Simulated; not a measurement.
## MoSSe/MoSSe (bilayer of trigonal-prismatic sheets): the gap up the ladder of methods

Aim: the gap of MoSSe/MoSSe (bilayer of trigonal-prismatic sheets) at several levels of theory on one structure, with the time that each takes.

Calculated with an electronic-structure code; density functionals, hybrids and G0W0, plane waves, PAW.

## (1) Set-up

The cell holds 6 atoms: 2 Mo, 2 S and 2 Se. Cell: a = 3.214 Å, b = 3.214 Å, c = 42.100 Å, α = 90.0°, β = 90.0°, γ = 120.0°. Regions: layer 1 (MoSSe), 3 atoms (1 Mo, 1 S and 1 Se); layer 2 (MoSSe), 3 atoms (1 Mo, 1 S and 1 Se). Vacuum lies along c.

The structure was relaxed with PBE-D3(BJ). The runs that relaxed it are not among those shown. The Coulomb interaction is cut off across the vacuum.

## (2) PBE on the 9×9×1 mesh

The cheap functional maps the bands first; the places of the edges decide which points the dearer methods must see.

This step: DFT, PBE, plane waves, PAW; PAW set soft_1.

input.yaml

```yaml
crystal:
  lattice:
    - [3.2141759517, 0.0, 0.0]
    - [-1.6070879759, 2.7835580264, 0.0]
    - [0.0, 0.0, 42.1]
  atoms:
    - { symbol: Mo, position: [0.3333333333, 0.6666666667, 0.4283084347] }
    - { symbol: S, position: [0.6666666667, 0.3333333333, 0.4647256237] }
    - { symbol: Se, position: [0.6666666667, 0.3333333333, 0.3877092541] }
    - { symbol: Mo, position: [0.6666666667, 0.3333333333, 0.5758482621] }
    - { symbol: S, position: [0.3333333333, 0.6666666667, 0.6122907459] }
    - { symbol: Se, position: [0.3333333333, 0.6666666667, 0.5352628189] }
  periodic: [true, true, false]
kpoints:
  mp_grid: { grid: [9, 9, 1] }
  band_path:
    path:
      - [0, 0, 0]
      - [0.5, 0, 0]
      - [0.3333333333333, 0.3333333333333, 0]
      - [0, 0, 0]
    npoints: 10
hamiltonian:
  xc: pbe
  pseudopotentials: { kind: paw, paw: { folder: soft_1 } }
scf:
  occupations: { method: fermi_dirac, width: 0.02 }
  n_extra_bands: 6
output:
  eigenvalues: true
  write_density: true
  write_potential: true
  elf: true
  volumetric_format: npy
```

Launch:

```
> dft run input.yaml --threads 4 --pin off --max-ram 17510MiB --backend cpu --events-out ev --progress --plain --runs-dir out
```

Numbers of over 12 decimals in the logs are rounded to 6 here.

Log:

```text
scf.n_extra_bands = 6 over 36 filled bands (N_el = 72.0): the run solves 42 bands
Engine: dft, x86_64-unknown-linux-gnu
Pseudopotentials: kind: paw
Pseudopotential: Mo, paw, valence charge 14, recommended cutoff 420 eV (normal), soft_1/Mo.paw
Pseudopotential: S, paw, valence charge 6, recommended cutoff 420 eV (normal), soft_1/S.paw
Pseudopotential: Se, paw, valence charge 16, recommended cutoff 420 eV (normal), soft_1/Se.paw
Functional definition: PBE
  parameter kappa = 0.804
  parameter beta = 0.066725
  exchange = pbe_x(kappa = kappa, mu = beta*pi^2/3)
  correlation = pbe_c(beta = beta)
Crystal: 6 atoms, lattice volume = 376.662 Å³
Basis set: ecut = 420 eV, 7473 PW (Γ)
Bands: 42, of which v1, the nominal top of the filled ones, is band 36 counted from 1 (35 counted from 0)
Symmetry: 6 space group operations
Space group: P3m1 (ITA 156), of the structure as read, at distance tolerance 7.2e-5 Å
k-points: 12 of 81 (time reversal used)
Non-local potential: Mo, projectors of the file, l = 0: 3, l = 1: 2, l = 2: 2, l = 3: 1
Non-local potential: S, projectors of the file, l = 0: 2, l = 1: 2, l = 2: 1
Non-local potential: Se, projectors of the file, l = 0: 2, l = 1: 2, l = 2: 3, l = 3: 1
PAW form: soft (Blöchl's): semilocal exchange-correlation on the pseudo side does not see the compensation charge
PAW one-centre angular grid: Mo, 590 points (default); XC on 64 Gauss nodes
PAW one-centre angular grid: S, 110 points (default); XC on 64 Gauss nodes
PAW one-centre angular grid: Se, 590 points (default); XC on 64 Gauss nodes
Initial density: superposition of atomic densities (neutral atoms: chi_scale 0, normalization atom)
Initial wavefunctions: pseudopotential atomic-orbital guess
Functional: x = pbe(κ = 0.804, μ = 0.219515), c = pbe(β = 0.066725)
SCF iter   1: F=—  HF=-22661.420186 eV  |F-HF|=—  |Δ(HF+E_count)|=         —  Δρ=4.30e-2  dr2=1.09e1  ethr=3.10e-3  ⟨swp⟩=15.8  Hψ=3330  notcnv=0
preconditioner: auto → Resta (q_TF=auto, 2.071 Å⁻¹)  ε∞=2.9  [insulator: Δε(μ)=1.226 eV  Ē_g=8.349 eV  σ=0.020 eV  W_gap=1.00  n_scr=26 (ndim 8)  ℏωp=11.5 eV  f_vac=0.687  D(μ)=0.00/eV (n_scr^D=0)  ε∞_Penn≈2.9  vacuum switching on, ρ_ref=5.1e-3 e/Å³]
SCF iter   2: F=—  HF=-22660.088114 eV  |F-HF|=—  |Δ(HF+E_count)|=    1.33e0  Δρ=2.63e-2  dr2=8.81e0  ethr=3.10e-3  ⟨swp⟩=4.9  Hψ=1421  notcnv=0  defer=18
preconditioner: auto → LDOS  [insulator: Δε(μ)=0.080 eV  Ē_g=7.271 eV  σ=0.020 eV  W_gap=0.67  n_scr=26 (ndim 8)  ℏωp=11.5 eV  f_vac=0.688  D(μ)=1.08/eV (n_scr^D=8)  ε∞_Penn≈3.5  β→1.0]
SCF iter   3: F=—  HF=-22659.371574 eV  |F-HF|=—  |Δ(HF+E_count)|=   7.17e-1  Δρ=1.30e-2  dr2=2.93e0  ethr=3.10e-3  ⟨swp⟩=4.8  Hψ=1152  notcnv=0  defer=15
SCF iter   4: F=—  HF=-22659.105849 eV  |F-HF|=—  |Δ(HF+E_count)|=   2.66e-1  Δρ=6.45e-3  dr2=1.14e0  ethr=3.10e-3  ⟨swp⟩=4.1  Hψ=985  notcnv=0  defer=14
SCF iter   5: F=—  HF=-22658.999183 eV  |F-HF|=—  |Δ(HF+E_count)|=   1.07e-1  Δρ=2.97e-3  dr2=1.16e-1  ethr=1.58e-3  ⟨swp⟩=4.1  Hψ=936  notcnv=0  defer=15
SCF iter   6: F=—  HF=-22658.999976 eV  |F-HF|=—  |Δ(HF+E_count)|=   7.93e-4  Δρ=1.84e-3  dr2=8.82e-2  ethr=1.61e-4  ⟨swp⟩=4.2  Hψ=928  notcnv=0  defer=16
SCF iter   7: F=—  HF=-22658.992416 eV  |F-HF|=—  |Δ(HF+E_count)|=   7.56e-3  Δρ=5.18e-4  dr2=5.76e-3  ethr=1.22e-4  ⟨swp⟩=2.8  Hψ=673  notcnv=0  defer=16
SCF iter   8: F=—  HF=-22658.992528 eV  |F-HF|=—  |Δ(HF+E_count)|=   1.12e-4  Δρ=2.50e-4  dr2=2.58e-4  ethr=8.01e-6  ⟨swp⟩=3.6  Hψ=1010  notcnv=0  defer=15
SCF iter   9: F=—  HF=-22658.992601 eV  |F-HF|=—  |Δ(HF+E_count)|=   7.31e-5  Δρ=1.69e-4  dr2=3.65e-4  ethr=3.58e-7  ⟨swp⟩=3.0  Hψ=1094  notcnv=0  defer=15
SCF iter  10: F=—  HF=-22658.992584 eV  |F-HF|=—  |Δ(HF+E_count)|=   1.75e-5  Δρ=7.44e-5  dr2=8.28e-5  ethr=3.58e-7  ⟨swp⟩=2.8  Hψ=795  notcnv=0  defer=15
SCF iter  11: F=—  HF=-22658.992571 eV  |F-HF|=—  |Δ(HF+E_count)|=   1.30e-5  Δρ=1.89e-5  dr2=1.95e-6  ethr=1.15e-7  ⟨swp⟩=2.9  Hψ=813  notcnv=0  defer=15
SCF iter  12: F=—  HF=-22658.992571 eV  |F-HF|=—  |Δ(HF+E_count)|=   2.34e-7  Δρ=6.06e-6  dr2=1.32e-7  ethr=2.71e-9  ⟨swp⟩=3.7  Hψ=1065  notcnv=0  defer=15
SCF iter  13: F=—  HF=-22658.992571 eV  |F-HF|=—  |Δ(HF+E_count)|=   7.70e-8  Δρ=2.72e-6  dr2=1.63e-7  ethr=1.39e-10  ⟨swp⟩=17.0  Hψ=2051  notcnv=0
SCF iter  14: F=—  HF=-22658.992571 eV  |F-HF|=—  |Δ(HF+E_count)|=  1.86e-10  Δρ=1.93e-6  dr2=1.08e-7  ethr=1.83e-10  ⟨swp⟩=2.7  Hψ=669  notcnv=0
SCF iter  15: F=-22658.992571 eV  HF=-22658.992571 eV  |F-HF|=1.46e-8  |Δ(HF+E_count)|=   9.16e-9  Δρ=1.08e-6  dr2=1.63e-8  ethr=1.39e-10  ⟨swp⟩=2.9  Hψ=940  notcnv=0
SCF 1 converged in 15 iterations: F = -22658.992571 eV  dr2 = 1.63e-8
[...]
NSCF: frozen V_eff on 31 k-points
WARN: The output density's exchange-correlation potential varies sharply where the density is thin. Do not read a vacuum level from v_tot or v_xc, or from such a field of the output density. On a cell that repeats whose density bears no net charge and no dipole along the vacuum's axis use v_es (v_loc + v_h of the components); under efield.dipole_correction with no amplitude use v_es + v_field, which holds any externa [...]
SCF converged after 15 iterations
Free energy (F): -22658.992571 eV
Harris-Foulkes:  -22658.992571 eV  (|F-HF|=1.46e-8)
Internal energy: -22658.992571 eV  (E = F + TS)
E sigma→0 (E₀):  -22658.992571 eV
Fermi energy:    -4.709734 eV
--- Per-component energies (eV) ---
  E_band       = -2194.196051
  E_kinetic    = 1279.732116
  E_local      = -357213.883541  (includes V_loc(G=0)·N_el)
  E_nonlocal   = -343.194281
  E_hartree    = 177792.495396
  E_xc         = -702.109488
  E_vxc        = -787.895059  (∫ρ·V_xc dr)
  E_paw        = -11900.362867  (= ΣΔE_a)
  E_vpaw       = -713.942283  (= ΣTr[D̂ρ^β])
  E_aug_tail   = -0.000641  (compensation charges beyond the density's cutoff)
  E_ewald      = 168428.330734
  E_smearing   = -0.000000  (= −TS)
  E_closure    = -0.000000  (closes the sum)
  Σ components = -22658.992571   (vs F -22658.992571, Δ=0.00e0)
--- Band table (eV; the first three rows and the last of 12) ---
  k-point 0: bands = [... 32 lower, -6.4422, -6.4422, -5.7636, -5.1388, -3.0794, -3.0794, -2.7202, -2.7202, ... 2 higher]
  k-point 1: bands = [... 32 lower, -6.6693, -6.4800, -5.7595, -5.3573, -3.3961, -3.1960, -3.0531, -2.7163, ... 2 higher]
  k-point 2: bands = [... 32 lower, -6.7752, -6.7067, -6.3549, -5.8543, -3.9840, -3.4712, -3.3850, -2.8816, ... 2 higher]
  k-point 11: bands = [... 32 lower, -7.9258, -7.4354, -5.9520, -5.3112, -4.2611, -3.6187, -3.2704, -2.5695, ... 2 higher]
```

It took 11 s on 4 threads of Intel Xeon Platinum 8375C at 2.90GHz (Ice Lake), shared host; peak memory 0.89 GiB; 43 s of CPU time.

Numbers from this step:

```
filled bands                    : 36
gap                             : 0.8709 eV
valence top at                  : Γ
conduction bottom at            : k = (0.167, 0.167, 0.000)
least direct gap                : 1.050 eV
cell height                     : 42.1 Å
thickness between outer atoms   : 9.455 Å
ionisation potential (top face) : 5.840 eV
electron affinity (top face)    : 4.969 eV
```

The gap is indirect, with the least direct gap 0.18 eV higher.

## (3) PBE+SOC on the 9×9×1 mesh

The many-body steps leave out spin-orbit coupling, so its effect is taken from a two-component run, with twice the bands.

This step: DFT, PBE with spin-orbit coupling, plane waves, PAW; PAW set soft_1.

input.yaml, the sections that differ from step 2:

```yaml
kpoints:
  mp_grid: { grid: [9, 9, 1] }
  band_path:
    path:
      - [0.0, 0.0, 0.0]
      - [0.5, 0.0, 0.0]
      - [0.3333333333, 0.3333333333, 0.0]
      - [0.1666666667, 0.1666666667, 0.0]
    npoints: 1
hamiltonian:
  xc: pbe
  pseudopotentials: { kind: paw_fr, paw: { folder: soft_1 } }
scf:
  occupations: { method: fermi_dirac, width: 0.02 }
  n_extra_bands: 12
magnetization:
  noncollinear: true
  spin_orbit: true
# crystal, output: as in step 2
```

Log:

```text
[...]
non-collinear run that drives no moment, with spin-orbit: no starting moment large enough to seed its density (crystal.atoms[].spin), no starting occupations that ask for one, no magnetisation constraint and no magnetic field, so the semilocal B_xc is pinned to zero
Crystal: 6 atoms, lattice volume = 376.662 Å³
Basis set: ecut = 420 eV, 7473 PW (Γ)
Bands: 84, of which v1, the nominal top of the filled ones, is band 72 counted from 1 (71 counted from 0)
Symmetry: 6 space group operations + 6 with time reversal
[...]
k-points: 12 of 81 (time reversal used)
Projection manifold: j_resolved (fully-relativistic pseudo-atomic orbitals)
[...]
SCF iter   1: F=—  HF=-22664.103948 eV  |F-HF|=—  |Δ(HF+E_count)|=         —  Δρ=4.30e-2  dr2=1.09e1  dr2_m=0.00e0 (ungated)  ethr=3.10e-3  |M|=0.00e0 ∫|m|=0.00e0 μB  |m|>n=0.0e0 m-floor=0.0e0 τ_xc=0.0e0  β_m=0.30  ⟨swp⟩=12.3  Hψ=6632  notcnv=0
[...]
site 1: m = (+0.0000, +0.0000, +0.0000) μB, |m| = 0.0000 μB  (R = 0.99 Å)
  site 2: m = (+0.0000, +0.0000, +0.0000) μB, |m| = 0.0000 μB  (R = 1.04 Å)
  site 3: m = (+0.0000, +0.0000, +0.0000) μB, |m| = 0.0000 μB  (R = 0.99 Å)
  site 4: m = (+0.0000, +0.0000, +0.0000) μB, |m| = 0.0000 μB  (R = 0.99 Å)
  site 5: m = (+0.0000, +0.0000, +0.0000) μB, |m| = 0.0000 μB  (R = 1.04 Å)
Free energy (F): -22661.668619 eV
[...]
Internal energy: -22661.668619 eV  (E = F + TS)
E sigma→0 (E₀):  -22661.668619 eV
Fermi energy:    -4.705219 eV
[...]
--- Band table (eV; the first three rows and the last of 12) ---
  k-point 0: bands = [... 68 lower, -5.7596, -5.7596, -5.1286, -5.1286, -3.1286, -3.1286, -3.0432, -3.0432, ... 8 higher]
  k-point 1: bands = [... 68 lower, -5.7583, -5.7573, -5.3492, -5.3463, -3.4171, -3.4043, -3.2021, -3.1880, ... 8 higher]
  k-point 2: bands = [... 68 lower, -6.3501, -6.3384, -5.8571, -5.8401, -3.9970, -3.9660, -3.4793, -3.4720, ... 8 higher]
  k-point 11: bands = [... 68 lower, -6.0309, -5.8666, -5.3877, -5.2251, -4.2680, -4.2549, -3.6241, -3.6131, ... 8 higher]
[key lines of the parts left out:]
SCF converged after 14 iterations
Magnetization: |M| = 0.0000 μB,  M = (+0.0000, +0.0000, +0.0000) μB
```

Elapsed: 51 s, on 4 threads; peak memory 2.6 GiB; 3.3 min of CPU time.

This step gave:

| Item | Value |
| --- | --- |
| gap | 0.8547 eV |
| valence top at | Γ |
| conduction bottom at | k = (0.167, 0.167, 0.000) |
| least direct gap | 0.9571 eV |
| cell height | 42.1 Å |
| thickness between outer atoms | 9.455 Å |
| ionisation potential (top face) | 5.832 eV |
| electron affinity (top face) | 4.977 eV |

The gap stands −0.02 eV against PBE.

## (4) HSE06 on the 6×6×1 mesh

The screened hybrid is the usual rung above semilocal functionals: a quarter of exact exchange, cut off beyond a few ångström.

This step: DFT, HSE06, plane waves, PAW; PAW set soft_1.

input.yaml: that of step 3 with these lines changed.

```diff
@@ -14,3 +14,3 @@
 kpoints:
-  mp_grid: { grid: [9, 9, 1] }
+  mp_grid: { grid: [6, 6, 1] }
   band_path:
@@ -23,15 +23,8 @@
 hamiltonian:
-  xc: pbe
-  pseudopotentials: { kind: paw_fr, paw: { folder: soft_1 } }
+  xc: hse06
+  pseudopotentials: { kind: paw, paw: { folder: soft_1 } }
 scf:
-  occupations: { method: fermi_dirac, width: 0.02 }
-  n_extra_bands: 12
-magnetization:
-  noncollinear: true
-  spin_orbit: true
+  occupations: { method: fixed }
+  n_extra_bands: 6
 output:
   eigenvalues: true
-  write_density: true
-  write_potential: true
-  elf: true
-  volumetric_format: npy
```

Log:

```text
[...]
davidson cushion auto → on  (no smearing: the cushion is to keep the highest requested band from converging to the state above it; pin scf.eigensolver.cushion to override)
Crystal: 6 atoms, lattice volume = 376.662 Å³
Basis set: ecut = 420 eV, 7473 PW (Γ)
Bands: 42, of which v1, the nominal top of the filled ones, is band 36 counted from 1 (35 counted from 0)
[... 1 set-up line as in the run before ...]
[...]
k-points: 7 of 36 (time reversal used)
[...]
k-point 0: bands = [... 32 lower, -6.9790, -6.9790, -6.2744, -5.5591, -2.8245, -2.8245, -2.4740, -2.4740, ... 2 higher]
  k-point 1: bands = [... 32 lower, -7.4210, -7.1466, -6.5378, -6.0697, -3.6013, -3.0761, -3.0584, -2.6405, ... 2 higher]
  k-point 2: bands = [... 32 lower, -7.6470, -7.4272, -6.9319, -6.7947, -3.7220, -3.6065, -2.9455, -2.8846, ... 2 higher]
  k-point 6: bands = [... 32 lower, -8.7250, -8.1956, -6.4047, -5.6898, -4.2419, -3.5251, -3.0189, -2.2678, ... 2 higher]
  the weakly bound empty levels are not read free of the cell's end (exact_exchange)
[key lines of the parts left out:]
Free energy (F): -22666.956718 eV
Fermi energy:    -5.559075 eV
```

It took 2.8 min on 4 threads; peak memory 5.9 GiB.

Numbers from this step:

- gap: 1.317 eV
- valence top at: Γ
- conduction bottom at: K
- least direct gap: 1.448 eV
- ionisation potential (top face): 6.311 eV
- electron affinity (top face): 4.993 eV

The gap stands +0.45 eV against PBE, and the conduction bottom moves to (0.333, 0.333, 0.000).

## (5) G0W0@PBE, 6×6×1 mesh, 555 empty bands, screening to 75 eV, PAW set soft_1 files

G0W0 replaces the xc potential by the self-energy, built once from these orbitals. Only a window of levels is corrected, while the sums run over the empty bands that the input names. This step takes PAW set soft_1 files.

This step: G0W0 on PBE, plane waves, PAW; PAW set soft_1.

input.yaml: that of step 4 with these lines changed.

```diff
@@ -15,11 +15,4 @@
   mp_grid: { grid: [6, 6, 1] }
-  band_path:
-    path:
-      - [0.0, 0.0, 0.0]
-      - [0.5, 0.0, 0.0]
-      - [0.3333333333, 0.3333333333, 0.0]
-      - [0.1666666667, 0.1666666667, 0.0]
-    npoints: 1
 hamiltonian:
-  xc: hse06
+  xc: pbe
   pseudopotentials: { kind: paw, paw: { folder: soft_1 } }
@@ -27,4 +20,8 @@
   occupations: { method: fixed }
-  n_extra_bands: 6
-output:
-  eigenvalues: true
+  convergence: { dr2_threshold: 1.0e-10 }
+gw:
+  n_empty_bands: 555
+  ecut_chi: 75.0
+  qp_bands: [v2, c2]
+  qp_kpoints: band_edges
+  screening: { model: contour_deformation }
```

Log:

```text
[...]
Crystal: 6 atoms, lattice volume = 376.662 Å³
Basis set: ecut = 420 eV, 7473 PW (Γ)
Bands: 44, of which v1, the nominal top of the filled ones, is band 36 counted from 1 (35 counted from 0)
[... 1 set-up line as in the run before ...]
[...]
k-points: 7 of 36 (time reversal used)
[...]
2    38     -3.7487   -15.3637    -4.0126   -20.0358  0.7154    -3.0753    -3.0892  root *
[...]
6    35     -5.9483   -19.0676     0.5515   -18.6193  0.7231    -5.8453    -5.8450  root
     6    36     -5.3105   -19.0386     0.5263   -18.6215  0.7231    -5.2015    -5.2013  root
     6    37     -4.2590   -16.0327    -3.7548   -20.4645  0.7179    -3.5692    -3.5820  root
     6    38     -3.6195   -16.0306    -3.7641   -20.4767  0.7171    -2.9247    -2.9374  root
[key lines of the parts left out:]
SCF converged after 17 iterations
Free energy (F): -22658.991996 eV
Fermi energy:    -5.139091 eV
```

Wall time 9 min (4 threads); peak memory 7 GiB.

Numbers from this step:

| Property | Result |
| --- | --- |
| bands summed | 591 |
| plane waves in the screening matrix | 539 |
| G0W0 gap on the mesh | 1.341 eV |
| k of the valence top | 0, 0, 0 |
| k of the conduction bottom | 0.1667, 0.1667, 0 |
| starting gap on the mesh | 0.8740 eV |
| least direct G0W0 gap on the computed points | 1.619 eV |

The gap on the mesh goes from 0.87 eV to 1.34 eV, a correction of +0.47 eV. Between the two edge states, bare exchange in place of the xc potential would open the gap by 4.81 eV, and correlation takes back 4.35 eV.

## (6) The ladder

Times are wall times on 4 threads of Intel Xeon Platinum 8375C at 2.90GHz (Ice Lake), shared host, good to a factor of about two. G0W0 rows are gaps on the mesh, lowered by the amount that the mesh misses the start's edges, a rough step that assumes the same correction there, and left as they are where G0W0 moved an edge. Each GW time includes its own self-consistent start, and the row with a band path holds that path's cost.

| level | mesh | empty bands, cutoff | gap (eV) | least direct gap (eV) | time |
| --- | --- | --- | --- | --- | --- |
| PBE | 9×9×1 | - | 0.87 | 1.05 | 11 s |
| PBE+SOC | 9×9×1 | - | 0.85 | 0.96 | 51 s |
| HSE06 | 6×6×1 | - | 1.32 | 1.45 | 2.8 min |
| G0W0@PBE | 6×6×1 | 555, 75 eV | 1.34 | - | 9 min |

## (7) Results

```
PBE              : 0.87 eV
PBE+SOC          : 0.85 eV
HSE06            : 1.32 eV
G0W0@PBE         : 1.34 eV (591 bands)
how G0W0 is read : gap on the mesh, lowered by the amount that the mesh misses the start's edges, a rough step that assumes the same correction there
known limits     : not at the basis limit; coarse mesh for a sheet; no spin-orbit coupling
```

**Reading.** The lowest rung within 0.25 eV of G0W0@PBE is HSE06 (1.32 eV). Of the functionals, HSE06 lies nearest G0W0@PBE (−0.02 eV), at 0.31 times its time. Spin-orbit coupling changes the PBE gap by −0.02 eV; only rows marked SOC hold it. Bands and cutoff are finite, so the gap is not at the basis limit. The miss can reach some tenths of an eV and take either sign; the mesh is an error of its own. The mesh in the plane is coarse for a sheet; gap and any exciton binding can still move on denser ones.

[Paths, hosts, dates, memory and timing lines, banners, echoed tables and standing remarks are left out of the program output.]

[Logs are printed without paths, hosts, clocks, repeated set-up lines and the standing remarks that a program may print on its own settings, such as how far it seeks lower states.]

[Runs of the session that timed out or met a known fault of the program may be left out.]

[Cells called generated may have been cut or substituted from an entry of the Crystallography Open Database or the Materials Project.]

[Hosts, paths, dates, database ids (printed as entryN), source tags and the programs' standing remarks are cut or masked in the printed files.]
